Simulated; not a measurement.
# Simulated STM of Ag(531), part 2 of 2

What would an STM show on Ag(531) at several biases?

Plane-wave DFT, PBE, built-in PAW (the session's first sound run).

So far, work function, upper face (eV): step 2 (relaxation) 4.07; step 3 (images and spectra) 3.98.

## 5. A changed input

Another changed input: it repeats the earlier run that gave the images with scf.eigensolver.kind to davidson and basis.precision to f64; its output block differs too.

Input file input.yaml:

```yaml
crystal:
  lattice:
    - [5.00920652, 0.0, 0.0]
    - [-0.83486775, 4.93914424, 0.0]
    - [0.0, 0.0, 23.9133618037]
  atoms:
    - { symbol: Ag, position: [0.77142857, 0.62857143, 0.3554498138] }
    - { symbol: Ag, position: [0.02857143, 0.17142857, 0.384359851] }
    - { symbol: Ag, position: [0.28571429, 0.71428571, 0.4132698883] }
    - { symbol: Ag, position: [0.5423190131, 0.2538589051, 0.4407569911] }
    - { symbol: Ag, position: [0.8017989441, 0.7956444735, 0.4715342364] }
    - { symbol: Ag, position: [0.0633972339, 0.3354798963, 0.5019035451] }
    - { symbol: Ag, position: [0.3252529159, 0.8772793993, 0.530821828] }
    - { symbol: Ag, position: [0.5872708196, 0.4234804562, 0.5616873998] }
    - { symbol: Ag, position: [0.8407608615, 0.9595685863, 0.5919977322] }
    - { symbol: Ag, position: [0.0986130593, 0.5022525097, 0.619559785] }
    - { symbol: Ag, position: [0.3558333366, 0.0451472403, 0.6438644851] }
kpoints:
  mp_grid: { grid: [12, 12, 1] }
hamiltonian:
  xc: pbe
scf:
  occupations: { method: fermi_dirac, width: 0.05 }
  convergence: { dr2_threshold: 1.0e-09 }
  n_extra_bands: 23
  eigensolver: { kind: davidson }
efield:
  axis: 3
  dipole_correction: true
  ramp_position: 0.97
  ramp_width: 0.06
output:
  band_densities: [{ e_range: [-1.0, 0] }, { e_range: [0, 1.0] }]
  write_potential: true
  write_density: true
  volumetric_format: npy
basis:
  precision: f64
```

On the command line:

```bash
$ dft run input.yaml --threads 4 --pin off --max-ram 6144MiB --backend cpu --events-out ev --progress --plain --runs-dir out
```

Run time: 3.1 min. Hardware: 4 threads of Intel Xeon Platinum 8559C (Emerald Rapids), shared host; peak memory 4.8 GiB.

Numbers from this step:

| Item | Value |
| --- | --- |
| dipole along the normal | -0.004965 e·Å |

Tip height over the top atom over a1 and a2. Constant current at the density 8.019e-05 e/Å^3, sample bias -1 V.

Ten even steps from '_' (2.72 Å) to '@' (3.22 Å):
```
++**##%%@@@@@@@@@@%%##**++--------==
++**##%%@@@@@@@@%%##**++==--::::--==
++**##%%%%%%%%%%##**++==--::::::--==
++**############**++==--::....::--==
++++**######**++++==::....__....::==
++++********++==--::..______....::==
==++++**++++==--::..________..::--==
==++++++++====--::..________..::--==
==++++++++====--::..______....::--==
==++++++++====----::........::::--==
==++++++++++++====----::::::::----==
==++++++******++++++==------------==
==++******######****++++==--------==
==++**######%%%%####**++++==------==
++++**##%%%%%%%%%%%%##**++====----==
++**##%%%%@@@@@@@@%%##**++====----==
++**##%%@@@@@@@@@@%%%%##++====----==
++**##%%@@@@@@@@@@%%##**++==------==
```
Columns: a1 from 0 to 0.944; rows upwards: a2 from 0 to 0.944.

Tip height over the top atom over a1 and a2. Constant current at the density 5.009e-04 e/Å^3, sample bias +1 V.

Ten even steps from '_' (2.47 Å) to '@' (3.33 Å):
```
**##%%@@@@@@@@@@%%%%##**==------==++
**##%%%%@@@@@@%%%%##**++==--::----++
++**##%%%%%%%%%%##**++==--::::::--==
++****##########**++==--::....::--==
==++****####****++==--::..____..::--
==++++******++++==--::..______..::--
====++++++++++====--..________..::--
--==++++++++++==----::..______..::--
--==++++++++++====--::....__....::--
====++++****++++++==--::::....::::--
==++++************++==----::::::----
==++****##########**++====--::::--==
++****##%%%%%%%%####**++==--------==
++**##%%%%%%@@%%%%%%##**++==----====
**####%%@@@@@@@@@@%%##**++========++
**##%%@@@@@@@@@@@@%%##**++========++
**##%%@@@@@@@@@@@@%%##**++========++
**##%%@@@@@@@@@@@@%%##**++==----==++
```
Columns: a1 from 0 to 0.944; rows upwards: a2 from 0 to 0.944.

| quantity | this run | earlier run | difference |
| --- | --- | --- | --- |
| work function, upper face (eV) | 3.983 | 3.983 | -5.0e-6 |
| work function, lower face (eV) | 3.947 | 3.947 | -1.1e-6 |
| dipole along the normal (e·Å) | -0.004965 | -0.004966 | 5.3e-7 |
| decay constant at -1 V (Å⁻¹) | 1.195 | 1.195 | 7.1e-6 |
| corrugation at -1 V, setpoint from 3 Å (Å) | 0.4938 | 0.4938 | 7.8e-7 |
| decay constant at +1 V (Å⁻¹) | 0.9862 | 0.9862 | 7.0e-6 |
| corrugation at +1 V, setpoint from 3 Å (Å) | 0.8584 | 0.8584 | 3.1e-6 |

Nothing in the table moves by 0.01 in its unit (for the dipole 0.5 % and 5e-5 e·Å).

## 6. Outcome

| Quantity | Value |
| --- | --- |
| work function | 3.98 eV |
| filled states, sample bias -0.3 V, setpoint the mean density at 3 Å | corrugation 0.60 Å, highest over Ag |
| filled states, sample bias -0.3 V, setpoint the mean density at 5 Å | corrugation 0.34 Å, highest over Ag |
| filled states, sample bias -1 V, setpoint the mean density at 3 Å | corrugation 0.49 Å, highest over Ag |
| filled states, sample bias -1 V, setpoint the mean density at 5 Å | corrugation 0.23 Å, highest over Ag |
| filled states, sample bias -2 V, setpoint the mean density at 3 Å | corrugation 0.60 Å, highest over Ag |
| filled states, sample bias -2 V, setpoint the mean density at 5 Å | corrugation 0.27 Å, highest over Ag |
| empty states, sample bias +0.3 V, setpoint the mean density at 3 Å | corrugation 0.69 Å, highest over Ag |
| empty states, sample bias +0.3 V, setpoint the mean density at 5 Å | corrugation 0.24 Å, highest over Ag |
| empty states, sample bias +1 V, setpoint the mean density at 3 Å | corrugation 0.86 Å, highest over Ag |
| empty states, sample bias +1 V, setpoint the mean density at 5 Å | corrugation 0.36 Å, highest over Ag |
| empty states, sample bias +2 V, setpoint the mean density at 3 Å | corrugation 0.81 Å, highest over Ag |
| empty states, sample bias +2 V, setpoint the mean density at 5 Å | corrugation 0.37 Å, highest over Ag |

The bright spots lie over Ag in the filled states and over Ag in the empty states, with corrugations from 0.23 to 0.86 Å. Between 3 and 5 Å the density falls as exp(−2κz) with κ from 0.97 to 1.21 Å⁻¹, so the current drops by a factor of 7.0 to 11 per ångström. On this stepped face the corrugation is mostly the profile of the step. The Tersoff-Hamann model takes an s-wave tip and leaves out forces between tip and sample. The in-plane cell was held at the value typed in, not relaxed. Spin-orbit coupling is left out, which matters for the bands of elements this heavy.

[Logs are printed without paths, hosts, clocks, repeated set-up lines and the standing remarks that a program may print on its own settings, such as how far it seeks lower states.]

[Hosts, paths, dates, database ids (printed as entryN), source tags and the programs' standing remarks are cut or masked in the printed files.]
